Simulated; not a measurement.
# GaN/AlN: band offsets and transmission through a thin layer, part 3 of 5

Wanted: offsets, T(E) and decay with thickness for GaN/AlN. The lead is GaN zinc blende(111) and the layer set into it AlN zinc blende(111), on a common net of side 3.217 Å (+0.0 % and +3.4 % against typed lattice constants near PBE's). Layer spacings come from each crystal relaxed along the normal on that net, and the joins take bond lengths estimated from both crystals. The first steps treat the bulk crystals alone. A measured valence offset exists (0.60 eV, GaN higher) and is compared at the end.

PBE DFT, plane waves, PAW files (the session's first sound run).

So far, slowest decay in the lead, at its filling level (Å⁻¹): step 6 (T(E) of the stack, stack GaN 14 / AlN 2, barrier thickness …) 0.115.

## 7. Transmission through the layer, stack GaN 14 / AlN 4, barrier thickness 5.05 Å

Level of this step: PBE DFT, plane waves, PAW files; ballistic transmission by layer matching, the first crystal as both leads.

System of this step: GaN (14) / AlN (4). The cell holds 18 atoms: 9 N, 7 Ga and 2 Al. Cell: a = 3.217 Å, b = 3.217 Å, c = 23.410 Å, α = 90.0°, β = 90.0°, γ = 120.0°. Regions: 0: GaN, 14 atoms (7 N and 7 Ga); 1: AlN, 4 atoms (2 N and 2 Al). The structure's axis is c.

A thicker layer on the same net, with the same lead.

Input file input.yaml:

```yaml
crystal:
  lattice:
    - [3.217, 0.0, 0.0]
    - [-1.6085, 2.786003724, 0.0]
    - [0.0, 0.0, 23.4101428015]
  atoms:
    - { symbol: "N", position: [0.0, 0.0, 0.0] }
    - { symbol: Ga, position: [0.3333333333, 0.6666666667, 0.028028453] }
    - { symbol: "N", position: [0.3333333333, 0.6666666667, 0.1121762736] }
    - { symbol: Ga, position: [0.6666666667, 0.3333333333, 0.1402047266] }
    - { symbol: "N", position: [0.6666666667, 0.3333333333, 0.2243525471] }
    - { symbol: Ga, position: [0.0, 0.0, 0.2523810002] }
    - { symbol: "N", position: [0.0, 0.0, 0.3365288207] }
    - { symbol: Ga, position: [0.3333333333, 0.6666666667, 0.3645572737] }
    - { symbol: "N", position: [0.3333333333, 0.6666666667, 0.4487050943] }
    - { symbol: Ga, position: [0.6666666667, 0.3333333333, 0.4767335473] }
    - { symbol: "N", position: [0.6666666667, 0.3333333333, 0.5608813679] }
    - { symbol: Ga, position: [0.0, 0.0, 0.5889098209] }
    - { symbol: "N", position: [0.0, 0.0, 0.6730576414] }
    - { symbol: Ga, position: [0.3333333333, 0.6666666667, 0.7010860945] }
    - { symbol: "N", position: [0.3333333333, 0.6666666667, 0.784200292] }
    - { symbol: Al, position: [0.6666666667, 0.3333333333, 0.8099299252] }
    - { symbol: "N", position: [0.6666666667, 0.3333333333, 0.8915833345] }
    - { symbol: Al, position: [0.0, 0.0, 0.9173129677] }
kpoints:
  mp_grid: { grid: [12, 12, 1] }
scf:
  occupations: { method: fixed }
  max_iter: 120
hamiltonian:
  xc: pbe
output:
  eigenvalues: true
  transmission:
    leads: [[6, 8]]
    kpoints: [[0.0, 0.0]]
    e_range: [-1.5, 3.5]
    de: 0.06
  write_potential: true
  write_density: true
  volumetric_format: npy
  elf: true
```

On the command line:

```
$ dft run input.yaml --threads 4 --pin off --max-ram 16384MiB --backend cpu --events-out ev --progress --plain --runs-dir out
```

Numbers of over 12 decimals in the logs are rounded to 6 here.

Log:

```text
[...]
Crystal: 18 atoms, lattice volume = 209.815 Å³
Basis set: ecut = 420 eV, 4171 PW (Γ)
Bands: 89, of which v1, the nominal top of the filled ones, is band 71 counted from 1 (70 counted from 0)
Symmetry: 6 space group operations
[...]
k-points: 19 of 144 (time reversal used)
[...]
SCF iter   1: F=—  HF=-31023.636823 eV  |F-HF|=—  |Δ(HF+E_count)|=         —  Δρ=9.73e-4  dr2=1.17e-2  ethr=1.77e-3  ⟨swp⟩=4.7  Hψ=5359  notcnv=0  defer=289
[...]
SCF iter   7: F=-31023.635667 eV  HF=-31023.635667 eV  |F-HF|=3.86e-8  |Δ(HF+E_count)|=   4.25e-7  Δρ=6.46e-6  dr2=8.29e-8  ethr=7.04e-11  ⟨swp⟩=13.7  Hψ=8077  notcnv=0
SCF 1 converged in 7 iterations: F = -31023.635667 eV  dr2 = 8.29e-8
[...]
transmission: 4 of 30 steps passed
transmission: 8 of 30 steps passed
[...]
transmission: 30 of 30 steps passed
SCF converged after 7 iterations
Free energy (F): -31023.635667 eV
[...]
Internal energy: -31023.635667 eV  (E = F + TS)
E sigma→0 (E₀):  -31023.635667 eV
Fermi energy:    8.748667 eV
[...]
--- Band table (eV; the first three rows and the last of 19) ---
  k-point 0: bands = [... 67 lower, 8.6280, 8.6558, 8.7487, 8.7487, 10.4831, 11.3605, 11.5864, 12.5330, ... 14 higher]
  k-point 1: bands = [... 67 lower, 8.3876, 8.5639, 8.6123, 8.6876, 11.0746, 11.7264, 11.9519, 12.8479, ... 14 higher]
  k-point 2: bands = [... 67 lower, 8.1884, 8.3666, 8.4388, 8.5156, 12.0021, 12.3896, 12.6723, 13.3599, ... 14 higher]
  k-point 18: bands = [... 67 lower, 6.6601, 7.0077, 7.0115, 7.0265, 13.9558, 14.1548, 14.3513, 14.6734, ... 14 higher]
--- Transmission ---
  basis      : 85 plane waves across, 30 finite elements along
  points     : 1, as listed
[...]
channels       : 0.000000e0 a spin
[...]
slowest decay  : 0.1149 /Å at (0.0000, 0.0000)
  junction   : crystal 0 to crystal 0, 9.19 to 29.98 Å
    transmission   : 0.000000e0 a spin
[...]
```

Run time: 7.3 s. Hardware: 4 threads of AMD EPYC 9R14 (Zen 4), shared host; peak memory 0.87 GiB.

Numbers from this step:

```yaml
free_energy: -31023.6357 eV
fermi_energy: 8.749 eV
gap_on_the_k_mesh: 1.734 eV
potential_step_in_the_lower_lead: 17.4 meV
```

One spin. Transmission, mean over the listed wavevectors against energy, zero at the highest filled level on the SCF mesh:

energy (eV), transmission, mean over the listed wavevectors and a bar:
```
   -1.380      0.702 ##########################
   -1.200      0.681 #########################
   -1.020      0.661 ########################
   -0.780      0.654 ########################
   -0.600      0.632 #######################
   -0.420      0.589 #####################
   -0.180      0.484 ##################
    0.000      0.194 #######
    0.180      0.000 
    0.420      0.000 
    0.600      0.000 
    0.780      0.000 
    1.020      0.000 
    1.200      0.000 
    1.380      0.000 
    1.620      0.122 ####
    1.800      0.371 ##############
    1.980      0.488 ##################
    2.220      0.587 #####################
    2.400      0.644 ########################
    2.580      0.693 #########################
    2.820      0.746 ###########################
    3.000      0.778 ############################
    3.180      0.802 #############################
    3.420      0.822 ##############################
```

Valence density in the ca plane at fractional y = 0.000, with atoms of N and Ga and Al within 0.2 Å of it. It is the smooth field of the valence electrons, not physical close to the nuclei.

Ten steps, logarithmic in the rise over the least value, from '0' (0 e/Å³) to '9' (38 e/Å³), each cell a mean:
```
43200000000000258632344310000000000026862234
32100000000000123211123210000000000012321122
11100011110000111000011110001111000011100001
01100011211001111000000110001221100111100000
11100011111000111000001110001111000111100000
21100001100000111100112110000110000011110011
43100000000000135421234210000000000014541123
54200000000000269832344310000000000037973234
```
Columns run along c (16.0 Å, from fractional 0.00 to 0.68 of the cell), rows up along a (3.2 Å). Atoms in or near the plane, at fractional coordinates: N at (0.00, 0.00), Ga at (0.25, 0.00), N at (0.34, 0.00), Ga at (0.59, 0.00), N at (0.67, 0.00).

ELF in the ca plane at fractional y = 0.000, with atoms of N and Ga and Al within 0.2 Å of it. It is the smooth field of the valence electrons, not physical close to the nuclei.

Ten even steps from '0' (0.02) to '9' (0.80), each cell a mean:
```
59840000000001210026966973000000000120002796
99620012221012222224899852012222101222122589
54211356432124653211355421135642112565321245
22222477532136776300012222257753213677520011
32212467532135775210133221247743213677421023
86421134421113432223678631124432112343222368
99730001110012210125999972000111001221012699
28840000000001201026942883000000000220102793
```
Columns run along c (16.0 Å, from fractional 0.00 to 0.68 of the cell), rows up along a (3.2 Å). Atoms in or near the plane, at fractional coordinates: N at (0.00, 0.00), Ga at (0.25, 0.00), N at (0.34, 0.00), Ga at (0.59, 0.00), N at (0.67, 0.00).

Electrostatic potential energy in the ca plane at fractional y = 0.000, with atoms of N and Ga and Al within 0.2 Å of it. With pseudopotentials it is smooth inside the atoms' cores, unlike the true potential.

Ten even steps from '0' (-31 eV) to '9' (13 eV), each cell a mean:
```
02899999999998544457500389999999999854445740
68999999999999754578866899999999999975457986
88889999888999988899998888999888899998889999
87789998777999999999998778999877899999999999
87789998778999999999998778999877899999999999
88899999888999876689998889999988899987678998
25999999999998644458732699999999999864446862
01899999999998544447400289999999999744445720
```
Columns run along c (16.0 Å, from fractional 0.00 to 0.68 of the cell; values clipped at the 3rd and 97th percentile), rows up along a (3.2 Å). Atoms in or near the plane, at fractional coordinates: N at (0.00, 0.00), Ga at (0.25, 0.00), N at (0.34, 0.00), Ga at (0.59, 0.00), N at (0.67, 0.00).

At the listed wavevectors the lead's channels close after -0.00 eV and open again at +1.62 eV (grid energies). At +1.82 eV, 0.2 eV over the upper of these grid energies, the mean transmission is 0.39, and at -0.20 eV it is 0.50. In the worse lead the potential repeats within 17 meV, which the program lets pass.

## 8. T(E) of the stack, stack GaN 14 / AlN 6, barrier thickness 7.57 Å

System of this step: GaN (14) / AlN (6). The cell holds 20 atoms: 10 N, 7 Ga and 3 Al. Cell: a = 3.217 Å, b = 3.217 Å, c = 25.990 Å, α = 93.5°, β = 86.5°, γ = 120.0°. Regions: 0: GaN, 14 atoms (7 N and 7 Ga); 1: AlN, 6 atoms (3 N and 3 Al). The structure's axis is c.

A thicker layer on the same net, with the same lead.

Input file input.yaml:

```yaml
crystal:
  lattice:
    - [3.217, 0.0, 0.0]
    - [-1.6085, 2.786003724, 0.0]
    - [1.6085, -0.928667908, 25.9239951609]
  atoms:
    - { symbol: "N", position: [0.0, 0.0, 0.0] }
    - { symbol: Ga, position: [0.3248964896, 0.6751035104, 0.0253105312] }
    - { symbol: "N", position: [0.2995671569, 0.7004328431, 0.1012985293] }
    - { symbol: Ga, position: [0.6244636465, 0.3755363535, 0.1266090605] }
    - { symbol: "N", position: [0.5991343138, 0.4008656862, 0.2025970586] }
    - { symbol: Ga, position: [-0.0759691966, 0.0759691966, 0.2279075898] }
    - { symbol: "N", position: [-0.1012985293, 0.1012985293, 0.3038955879] }
    - { symbol: Ga, position: [0.2235979603, 0.7764020397, 0.3292061191] }
    - { symbol: "N", position: [0.1982686276, 0.8017313724, 0.4051941172] }
    - { symbol: Ga, position: [0.5231651172, 0.4768348828, 0.4305046484] }
    - { symbol: "N", position: [0.4978357845, 0.5021642155, 0.5064926465] }
    - { symbol: Ga, position: [-0.1772677259, 0.1772677259, 0.5318031777] }
    - { symbol: "N", position: [-0.2025970586, 0.2025970586, 0.6077911758] }
    - { symbol: Ga, position: [0.122299431, 0.877700569, 0.633101707] }
    - { symbol: "N", position: [0.0972812291, 0.9027187709, 0.7081563126] }
    - { symbol: Al, position: [0.4228696864, 0.5771303136, 0.7313909408] }
    - { symbol: "N", position: [0.3982911964, 0.6017088036, 0.8051264109] }
    - { symbol: Al, position: [-0.2761203464, 0.2761203464, 0.8283610391] }
    - { symbol: "N", position: [-0.3006988364, 0.3006988364, 0.9020965092] }
    - { symbol: Al, position: [0.0248896209, 0.9751103791, 0.9253311374] }
kpoints:
  mp_grid: { grid: [12, 12, 1] }
scf:
  occupations: { method: fixed }
  max_iter: 120
hamiltonian:
  xc: pbe
output:
  eigenvalues: true
  transmission:
    leads: [[6, 8]]
    kpoints: [[0.0, 0.0]]
    e_range: [-1.5, 3.5]
    de: 0.06
  write_potential: true
  write_density: true
  volumetric_format: npy
```

Log:

```text
[...]
Crystal: 20 atoms, lattice volume = 232.346 Å³
Basis set: ecut = 420 eV, 4605 PW (Γ)
Bands: 95, of which v1, the nominal top of the filled ones, is band 75 counted from 1 (74 counted from 0)
Symmetry: 2 space group operations
k-points: 43 of 144 (time reversal used)
[...]
k-point 42: bands = [... 71 lower, 7.2799, 7.4503, 7.6176, 7.6361, 11.3717, 12.2159, 12.2467, 13.1813, ... 16 higher]
--- Transmission ---
  basis      : 85 plane waves across, 35 finite elements along
  points     : 1, as listed
[...]
channels       : 0.000000e0 a spin
[...]
slowest decay  : 0.1144 /Å at (0.0000, 0.0000)
  junction   : crystal 0 to crystal 0, 9.19 to 32.49 Å
    transmission   : 0.000000e0 a spin
[...]
[key lines of the parts left out:]
SCF converged after 8 iterations
Free energy (F): -31947.781295 eV
Fermi energy:    8.594061 eV
```

Elapsed: 19 s, on 4 threads; peak memory 1.2 GiB; 73 s of CPU time.

One spin. The transmission, mean over the listed wavevectors by energy, zero at the highest filled level on the SCF mesh:

energy (eV), transmission, mean over the listed wavevectors and a bar:
```
    -1.50      0.723 #########################
    -1.32      0.646 ######################
    -1.14      0.575 ####################
    -0.96      0.511 #################
    -0.84      0.473 ################
    -0.66      0.418 ##############
    -0.48      0.361 ############
    -0.30      0.296 ##########
    -0.12      0.197 #######
     0.00      0.066 ##
     0.06      0.000 
     0.24      0.000 
     0.36      0.000 
     0.54      0.000 
     0.72      0.000 
     0.90      0.000 
     1.08      0.000 
     1.26      0.000 
     1.44      0.000 
     1.62      0.043 #
     1.74      0.122 ####
     1.92      0.208 #######
     2.10      0.283 ##########
     2.28      0.360 ############
     2.46      0.442 ###############
     2.64      0.528 ##################
     2.82      0.616 #####################
     2.94      0.672 #######################
     3.12      0.750 ##########################
     3.30      0.818 ############################
     3.48      0.877 ##############################
```

At the listed wavevectors the lead's channels close after -0.00 eV and open again at +1.62 eV (grid energies). At +1.82 eV, 0.2 eV over the upper of these grid energies, the mean transmission is 0.16, and at -0.20 eV it is 0.25. In the worse lead the potential repeats within 24 meV, which the program lets pass.

## 9. T(E) of the stack, stack GaN 14 / AlN 8, barrier thickness 10.08 Å

System of this step: GaN (14) / AlN (8). The cell holds 22 atoms: 11 N, 7 Ga and 4 Al. Cell: a = 3.217 Å, b = 3.217 Å, c = 28.498 Å, α = 86.8°, β = 93.2°, γ = 120.0°. Regions: 0: GaN, 14 atoms (7 N and 7 Ga); 1: AlN, 8 atoms (4 N and 4 Al). The structure's axis is c.

A thicker layer on the same net, with the same lead.

Input file input.yaml:

```yaml
crystal:
  lattice:
    - [3.217, 0.0, 0.0]
    - [-1.6085, 2.786003724, 0.0]
    - [-1.6085, 0.928667908, 28.4378475202]
  atoms:
    - { symbol: "N", position: [0.0, 0.0, 0.0] }
    - { symbol: Ga, position: [0.3410243759, 0.6589756241, 0.0230731277] }
    - { symbol: "N", position: [0.3641146431, 0.6358853569, 0.0923439294] }
    - { symbol: Ga, position: [0.705139019, 0.294860981, 0.1154170571] }
    - { symbol: "N", position: [0.7282292863, 0.2717707137, 0.1846878588] }
    - { symbol: Ga, position: [0.0692536622, -0.0692536622, 0.2077609865] }
    - { symbol: "N", position: [0.0923439294, -0.0923439294, 0.2770317882] }
    - { symbol: Ga, position: [0.4333683053, 0.5666316947, 0.3001049159] }
    - { symbol: "N", position: [0.4564585725, 0.5435414275, 0.3693757175] }
    - { symbol: Ga, position: [0.7974829484, 0.2025170516, 0.3924488453] }
    - { symbol: "N", position: [0.8205732156, 0.1794267844, 0.4617196469] }
    - { symbol: Ga, position: [0.1615975915, -0.1615975915, 0.4847927746] }
    - { symbol: "N", position: [0.1846878588, -0.1846878588, 0.5540635763] }
    - { symbol: Ga, position: [0.5257122347, 0.4742877653, 0.577136704] }
    - { symbol: "N", position: [0.5485188745, 0.4514811255, 0.6455566234] }
    - { symbol: Al, position: [0.8889124513, 0.1110875487, 0.666737354] }
    - { symbol: "N", position: [0.911318249, 0.088681751, 0.7339547469] }
    - { symbol: Al, position: [0.2517118259, -0.2517118259, 0.7551354776] }
    - { symbol: "N", position: [0.2741176235, -0.2741176235, 0.8223528705] }
    - { symbol: Al, position: [0.6145112004, 0.3854887996, 0.8435336012] }
    - { symbol: "N", position: [0.636916998, 0.363083002, 0.9107509941] }
    - { symbol: Al, position: [0.9773105749, 0.0226894251, 0.9319317247] }
kpoints:
  mp_grid: { grid: [12, 12, 1] }
scf:
  occupations: { method: fixed }
  max_iter: 120
hamiltonian:
  xc: pbe
output:
  eigenvalues: true
  transmission:
    leads: [[6, 8]]
    kpoints: [[0.0, 0.0]]
    e_range: [-1.5, 3.5]
    de: 0.06
  write_potential: true
  write_density: true
  volumetric_format: npy
```

Log:

```text
[...]
Crystal: 22 atoms, lattice volume = 254.876 Å³
Basis set: ecut = 420 eV, 5075 PW (Γ)
Bands: 101, of which v1, the nominal top of the filled ones, is band 79 counted from 1 (78 counted from 0)
Symmetry: 2 space group operations
k-points: 43 of 144 (time reversal used)
[...]
k-point 42: bands = [... 75 lower, 7.2245, 7.3378, 7.4331, 7.5038, 11.1191, 11.8714, 12.0384, 12.8213, ... 18 higher]
--- Transmission ---
  basis      : 85 plane waves across, 38 finite elements along
  points     : 1, as listed
[...]
channels       : 0.000000e0 a spin
[...]
slowest decay  : 0.1143 /Å at (0.0000, 0.0000)
  junction   : crystal 0 to crystal 0, 9.19 to 35.00 Å
    transmission   : 0.000000e0 a spin
[...]
[key lines of the parts left out:]
SCF converged after 8 iterations
Free energy (F): -32871.926815 eV
Fermi energy:    8.467595 eV
```

Elapsed: 23 s, on 4 threads; peak memory 1.3 GiB.

One spin. Transmission, mean over the listed wavevectors against energy, zero at the highest filled level on the SCF mesh:

energy (eV), transmission, mean over the listed wavevectors and a bar:
```
    -1.50      0.870 ##########################
    -1.32      0.722 ######################
    -1.14      0.569 #################
    -0.96      0.437 #############
    -0.84      0.365 ###########
    -0.66      0.277 ########
    -0.48      0.207 ######
    -0.30      0.147 ####
    -0.12      0.083 ###
     0.00      0.022 #
     0.06      0.000 
     0.24      0.000 
     0.36      0.000 
     0.54      0.000 
     0.72      0.000 
     0.90      0.000 
     1.08      0.000 
     1.26      0.000 
     1.44      0.000 
     1.62      0.016 
     1.74      0.046 #
     1.92      0.087 ###
     2.10      0.135 ####
     2.28      0.199 ######
     2.46      0.289 #########
     2.64      0.412 ############
     2.82      0.564 #################
     2.94      0.674 ####################
     3.12      0.829 #########################
     3.30      0.944 ############################
     3.48      0.997 ##############################
```

At the listed wavevectors the lead's channels close after -0.00 eV and open again at +1.62 eV (grid energies). At +1.82 eV, 0.2 eV over the upper of these grid energies, the mean transmission is 0.064, and at -0.20 eV it is 0.11. In the worse lead the potential repeats within 29 meV, which the program flags as too much for a lead, so a field runs through the lead, as a polar stacking gives, or the lead is short.

[end of part 3 of 5]

[Logs are printed without paths, hosts, clocks, repeated set-up lines and the standing remarks that a program may print on its own settings, such as how far it seeks lower states.]

[Hosts, paths, dates, database ids (printed as entryN), source tags and the programs' standing remarks are cut or masked in the printed files.]
